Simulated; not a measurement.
**Na3Sc (built on the sites of a database entry of LuTl3): from the cell to its phonons**

Aim: the vibrations of Na3Sc (built on the sites of a database entry of LuTl3), their spectra, and whether the structure is stable.

Main program and level: unnamed code; DFT PBEsol, scalar-relativistic, plane waves, PAW.

This is a report of a sequence of runs, with most program output left out.

The structure was built from a prototype and need not be the compound's stable phase.

## (1) Set-up

The structure is cubic, space group Pm-3m (No. 221). Conventional cell: a = 4.856 Å, b = 4.856 Å, c = 4.856 Å, α = 90.00°, β = 90.00°, γ = 90.00°. Sc has 12 Na at 3.43 Å nearest. Nearest to Na lie 4 Sc at 3.43 Å and 8 Na at 3.43 Å. Farther neighbours are not listed.

## (2) Relaxation

The cell and atoms are relaxed, since residual forces and stress would shift the frequencies.

The input, input.yaml:

```yaml
crystal:
  lattice:
    - [4.85617, 0.0, 0.0]
    - [0.0, 4.85617, 0.0]
    - [0.0, 0.0, 4.85617]
  atoms:
    - { symbol: Sc, position: [0.0, 0.0, 0.0] }
    - { symbol: Na, position: [0.0, 0.5, 0.5] }
    - { symbol: Na, position: [0.5, 0.0, 0.5] }
    - { symbol: Na, position: [0.5, 0.5, 0.0] }
kpoints:
  mp_grid: { grid: [8, 8, 8] }
hamiltonian:
  xc: pbesol
scf:
  occupations: { method: gaussian, width: 0.1 }
output:
  forces: true
  stress: true
  eigenvalues: true
relax:
  adjacent_minimum: "off"
  f_tol: 0.005
  max_steps: 80
  cell: { stress_tol: 0.05 }
```

Started as:

```bash
$ dft run input.yaml --threads 8 --pin off --max-ram 14336MiB --backend cpu --events-out ev --progress --plain --runs-dir out
```

Wall time 4.7 s (8 threads of Arm Neoverse V1, shared host); peak memory 0.53 GiB.

Relaxation path:

```tsv
step	energy less that of the first step (eV)	largest force component (eV/Å)	pressure (GPa)	volume (Å³)
1	0.0000	0.0000	1.27	114.52
2	-0.0228	0.0000	0.67	118.35
3	-0.0327	0.0000	0.06	122.91
4	-0.0328	0.0000	0.00	123.37
5*	-0.0330	0.0000	0.00	123.37
```

Relaxation steps marked * repeat the geometry before them on a plane-wave basis chosen anew for their cell, so energy and pressure can jump there.

Forces are held to the 48 operations that the run works with; a distortion that breaks them can't arise in this run.

```tsv
conventional cell, symmetrised	before	after	change
a (Å)	4.856	4.978	+2.5 %
b (Å)	4.856	4.978	+2.5 %
c (Å)	4.856	4.978	+2.5 %
volume (Å³/atom)	28.63	30.84	+7.7 %
```

Final coordinates:

```cif
data_structure
_symmetry_space_group_name_H-M 'P 1'
_symmetry_Int_Tables_number 1
_cell_length_a 4.9782
_cell_length_b 4.9782
_cell_length_c 4.9782
_cell_angle_alpha 90.000
_cell_angle_beta 90.000
_cell_angle_gamma 90.000
_cell_volume 123.37
loop_
_atom_site_label
_atom_site_type_symbol
_atom_site_fract_x
_atom_site_fract_y
_atom_site_fract_z
_atom_site_occupancy
Sc1 Sc 0.00000 0.00000 0.00000 1
Na2 Na 0.00000 0.50000 0.50000 1
Na3 Na 0.50000 0.00000 0.50000 1
Na4 Na 0.50000 0.50000 0.00000 1
```

Numbers from this step:

| Quantity | Value |
| --- | --- |
| pressure | 0.003515 GPa |
| volume per atom | 30.84 Å³ |
| gap on the k-mesh | 0 eV |

In this step the volume went from 28.63 to 30.84 Å³/atom.

## (3) Tight relaxation

Phonons need a cell at rest on their own settings, so the relaxation is repeated with tight tolerances on forces and stress on the k mesh and occupations of the first response run.

input.yaml, the sections that differ from step 2:

```yaml
crystal:
  lattice:
    - [4.9782181759, 0.0, 0.0]
    - [0.0, 4.9782181759, 0.0]
    - [0.0, 0.0, 4.9782181759]
  atoms:
    - { symbol: Sc, position: [0.0, 0.0, 0.0] }
    - { symbol: Na, position: [0.0, 0.5, 0.5] }
    - { symbol: Na, position: [0.5, 0.0, 0.5] }
    - { symbol: Na, position: [0.5, 0.5, 0.0] }
scf:
  occupations: { method: methfessel_paxton, width: 0.15 }
relax:
  adjacent_minimum: "off"
  f_tol: 0.001
  max_steps: 60
  cell: { stress_tol: 0.01 }
# kpoints, hamiltonian, output: as in step 2
```

Elapsed: 3.8 s, on 8 threads; peak memory 0.55 GiB.

Little changed from the start: no atom moved by 0.005 Å and no cell edge by 0.1 %.

Numbers from this step:

```
pressure : -0.009644 GPa
```

The forces vanish by symmetry and the pressure is -0.010 GPa, within the tolerances set. The cell now holds 30.84 Å³/atom.

## (4) Zone-centre response

The zone centre comes first: it holds the modes that light can see, as far as symmetry allows. No field response is asked, since the mesh shows no gap.

Changes to input.yaml since step 3:

```diff
@@ -17,9 +17,4 @@
 output:
-  forces: true
-  stress: true
   eigenvalues: true
-relax:
-  adjacent_minimum: "off"
-  f_tol: 0.001
-  max_steps: 60
-  cell: { stress_tol: 0.01 }
+phonons:
+  method: dfpt
```

Run time: 23 s. Hardware: 8 threads; peak memory 1.5 GiB; 2.6 min of CPU time.

This step gave:

```yaml
sum_rule_residual_before_enforcement: 2.17e-5 eV/Å²
point_group: m-3m
highest_optical_mode_at_the_zone_centre_no_lo_to_term: 175.5 cm⁻¹
lowest_optical_zone_centre_mode: 111.7 cm⁻¹
```

Patterns of degenerate modes are one choice out of their space. Modes at Γ, with each element's share of the kinetic energy:

```tsv
mode	frequency (cm⁻¹)	symmetry	Sc %	Na %
1	0.0	acoustic	39	61
2	0.0	acoustic	39	61
3	0.0	acoustic	39	61
4	111.7	T1u	35	65
5	111.7	T1u	35	65
6	111.7	T1u	35	65
7	134.6	T2u	0	100
8	134.6	T2u	0	100
9	134.6	T2u	0	100
10	175.5	T1u	26	74
11	175.5	T1u	26	74
12	175.5	T1u	26	74
```

Displacements in mode 5 (111.7 cm⁻¹), the largest set to 1:
```
Sc1  0.04  0.02 -0.52
Na2 -0.08  0.00  0.01
Na3  0.00 -0.04  0.01
Na4  0.00  0.00  1.00
```

Displacements in mode 12 (175.5 cm⁻¹), the largest set to 1:
```
Sc1  0.00  0.31 -0.66
Na2  0.00 -0.46  1.00
Na3  0.00  0.33  1.00
Na4  0.00 -0.46 -0.70
```

Before it was imposed, the acoustic sum rule was missed by 2.2e-5 eV/Å². Small misses are needed for a sound result but don't prove that mesh and cutoff are converged. The lowest optical mode is real, 112 cm⁻¹.

## (5) The dispersion

Stability and thermal properties need the whole zone. Linear response on a 2×2×2 q mesh gives force constants as far as a supercell of that size would.

Changes to input.yaml since step 4:

```diff
@@ -20 +20,8 @@
   method: dfpt
+  qmesh: [2, 2, 2]
+  temperatures: { t_max: 1000, t_step: 50 }
+  qpath:
+    path:
+      - [[0.0, 0.0, 0.0], [0.0, 0.5, 0.0], [0.5, 0.5, 0.0], [0.0, 0.0, 0.0], [0.5, 0.5, 0.5], [0.0, 0.5, 0.0]]
+      - [[0.5, 0.5, 0.5], [0.5, 0.5, 0.0]]
+    npoints: 10
```

Run time: 97 s. Hardware: 8 threads; peak memory 1.3 GiB; 12 min of CPU time.

Numbers from this step:

* sum-rule residual before enforcement: 2.29e-5 eV/Å²
* lowest frequency on the path: 0 cm⁻¹
* highest frequency on the path or at a solved wavevector: 175.5 cm⁻¹
* mean frequency: 112.3 cm⁻¹
* Debye temperature (second moment): 222 K
* logarithmic mean frequency: 102.2 cm⁻¹
* lowest mode on the q mesh (acoustic modes at Γ apart): 7.09 cm⁻¹
* zero-point energy per atom: 20.88 meV
* heat capacity at 300 K: 24.27 J/(mol atoms K)
* vibrational entropy at 300 K: 43.08 J/(mol atoms K)

Frequencies (cm⁻¹) solved at each irreducible wavevector; negative means imaginary. Frequencies by wavevector, by row:

```tsv
q in reciprocal lattice units	star	mode 1	mode 2	mode 3	mode 4	mode 10	mode 11	mode 12
0 0 0	1	0	0	0	111.7	175.5	175.5	175.5
0 0 -0.5	3	71.4	82.1	82.1	92.8	150.2	158.8	158.8
0 -0.5 -0.5	3	36.2	36.2	61.5	100.6	144.8	144.8	152.8
-0.5 -0.5 -0.5	1	7.1	7.1	7.1	61.6	167	167	170.5
```

Interpolated from a 2×2×2 q mesh. The phonon branches at the labelled points (cm⁻¹):

```tsv
point	branch 1	branch 2	branch 3	branch 4	branch 9	branch 10	branch 11	branch 12
Γ	0	0	0	112	135	176	176	176
halfway	48	48	48	108	138	160	170	170
X	71	82	82	93	150	150	159	159
halfway	49	62	80	99	144	151	152	155
M	36	36	62	101	145	145	145	153
halfway	18	69	79	93	142	159	159	164
Γ	0	0	0	112	135	176	176	176
halfway	43	43	91	91	128	160	163	163
R	7	7	7	62	167	167	167	170
halfway	42	64	77	80	146	151	162	165
X	71	82	82	93	150	150	159	159
jump to R	7	7	7	62	167	167	167	170
halfway	28	28	62	82	160	160	162	164
M	36	36	62	101	145	145	145	153
```

The phonon density of states has structure finer than the step of the table below, so its rows give means over 5 cm⁻¹, whole bins alone (the curve runs from 1 to 175 cm⁻¹). Peaks (cm⁻¹: height): 35.0: 0.0678, 83.0: 0.0911, 111.0: 0.126, 123.0: 0.105, 135.0: 0.151, 149.0: 0.117, 163.0: 0.208.

Tetrahedra on a 14×14×14 mesh, mean over bins of 2 cm-1. Interpolated from a 2×2×2 q mesh. The phonon density of states by wavenumber; means over each step:

wavenumber (cm⁻¹), phonon density of states (1/cm⁻¹/cell) and a bar:
```
        5      0.000 
       10      0.002 
       15      0.006 #
       20      0.012 ##
       25      0.022 ###
       30      0.041 #######
       35      0.064 ##########
       40      0.047 #######
       45      0.036 ######
       50      0.037 ######
       55      0.038 ######
       60      0.042 #######
       65      0.058 #########
       70      0.062 ##########
       75      0.059 ##########
       80      0.069 ###########
       85      0.077 ############
       90      0.072 ############
       95      0.065 ##########
      100      0.073 ############
      105      0.101 ################
      110      0.116 ###################
      115      0.115 ##################
      120      0.083 #############
      125      0.090 ##############
      130      0.076 ############
      135      0.120 ###################
      140      0.117 ###################
      145      0.084 #############
      150      0.096 ###############
      155      0.123 ####################
      160      0.187 ##############################
      165      0.156 #########################
      170      0.043 #######
```

The partial phonon density of states has structure finer than the step of the table below, so its rows give means over 5 cm⁻¹, whole bins alone (the curve runs from -10 to 191 cm⁻¹). Peaks (cm⁻¹: height): Na 112.5: 0.104, 135.2: 0.119, 159.2: 0.148; Sc 35.5: 0.0418, 50.6: 0.0319, 62.0: 0.0320, 75.9: 0.0305, 86.0: 0.0348, 98.6: 0.0224, 163.0: 0.0399.

Phonopy on the run's constants, 11x11x11 mesh, Gaussian sigma 2.0 cm-1. Interpolated from a 2×2×2 q mesh. The partial phonon density of states by wavenumber; means over each step; values in 1/cm⁻¹/cell:

```tsv
wavenumber (cm⁻¹)	Na	Sc
-5	3.0e-5	2.1e-5
0	2.4e-4	1.6e-4
5	7.4e-4	5.1e-4
10	7.9e-4	6.4e-4
15	0.00238	0.00286
20	0.00846	0.00895
25	0.00992	0.0145
30	0.0132	0.0230
35	0.0230	0.0382
40	0.0179	0.0304
45	0.0108	0.0203
50	0.0156	0.0286
55	0.0140	0.0203
60	0.0187	0.0233
65	0.0332	0.0241
70	0.0380	0.0202
75	0.0368	0.0286
80	0.0406	0.0245
85	0.0533	0.0315
90	0.0438	0.0206
95	0.0460	0.0186
100	0.0567	0.0207
105	0.0827	0.0159
110	0.0968	0.0200
115	0.0958	0.0154
120	0.0852	0.00635
125	0.0779	0.00368
130	0.0771	0.00499
135	0.112	0.00620
140	0.103	0.00976
145	0.0827	0.00928
150	0.0851	0.0106
155	0.105	0.0168
160	0.145	0.0327
165	0.119	0.0331
170	0.0386	0.0114
175	0.00895	0.00299
180	3.9e-4	1.3e-4
185	0	0
```

Harmonic thermodynamic functions per atom, from the density of states. Interpolated from a 2×2×2 q mesh. Thermodynamic functions, by row:

```tsv
T (K)	F_vib (meV/atom)	S (J/mol-atom/K)	C_V (J/mol-atom/K)
0	20.88	0	0
50	19.64	6.986	11.68
100	13.04	18.14	19.84
200	-14.35	33.38	23.48
300	-54.28	43.08	24.27
400	-102.7	50.1	24.56
500	-157.6	55.6	24.7
600	-217.7	60.11	24.77
700	-282	63.93	24.82
800	-350	67.25	24.84
900	-421.2	70.18	24.86
1000	-495.4	72.8	24.88
```

Harmonic mean-square displacement, third of the trace. Interpolated from a 2×2×2 q mesh. Mean square displacements, by row:

```tsv
T (K)	Sc1 U_eq (Å²)	Na2 U_eq (Å²)	Na3 U_eq (Å²)	Na4 U_eq (Å²)
0	0.00595	0.00723	0.00723	0.00723
100	0.02049	0.01669	0.01669	0.01669
300	0.05917	0.04564	0.04564	0.04564
600	0.1179	0.09041	0.09041	0.09041
```

Symmetry leaves 4 wavevectors to solve. The lowest mode among them, the acoustic zeros apart, lies at q = (-0.5, -0.5, -0.5) and is real, 7.1 cm⁻¹.

## (6) Summary of results

* space group after relaxation (within 0.01 Å): Pm-3m
* volume per atom: 30.8 Å³
* electronic character: no gap on this mesh
* highest optical mode at the zone centre (no LO-TO term): 176 cm⁻¹
* lowest optical zone-centre mode: 112 cm⁻¹
* lowest mode on the q mesh (acoustic modes at Γ apart): 7.1 cm⁻¹
* highest frequency on the path or at a solved wavevector: 176 cm⁻¹
* zero-point energy per atom: 20.9 meV
* heat capacity at 300 K: 24.3 J/(mol atoms K)
* vibrational entropy at 300 K: 43.1 J/(mol atoms K)
* Debye temperature (second moment): 222 K
* imaginary modes on the 2×2×2 q mesh: none

What this shows: The structure is a minimum as far as tested: no mode is imaginary at the 4 irreducible wavevectors of the 2×2×2 mesh, and the softest away from the acoustic zeros lies at 7 cm⁻¹. The optical modes at Γ span 112 to 176 cm⁻¹. The highest mode in this list at Γ, 175.5 cm⁻¹, is mostly motion of Na (74 % of the kinetic energy). With no gap, or one that is small against the smearing, the frequencies hang on the k mesh and the smearing, most of all near Kohn anomalies. A phonon run warned that its eigensolver left some bands unconverged in a pass. The starting cell was built on a prototype and not taken from a measurement, so the phase need not exist. These are harmonic frequencies at zero temperature: anharmonic shifts, linewidths and thermal expansion are left out.

[Logs are printed without paths, hosts, clocks, repeated set-up lines and the standing remarks that a program may print on its own settings, such as how far it seeks lower states.]

[Hosts, paths, dates, database ids (printed as entryN), source tags and the programs' standing remarks are cut or masked in the printed files.]
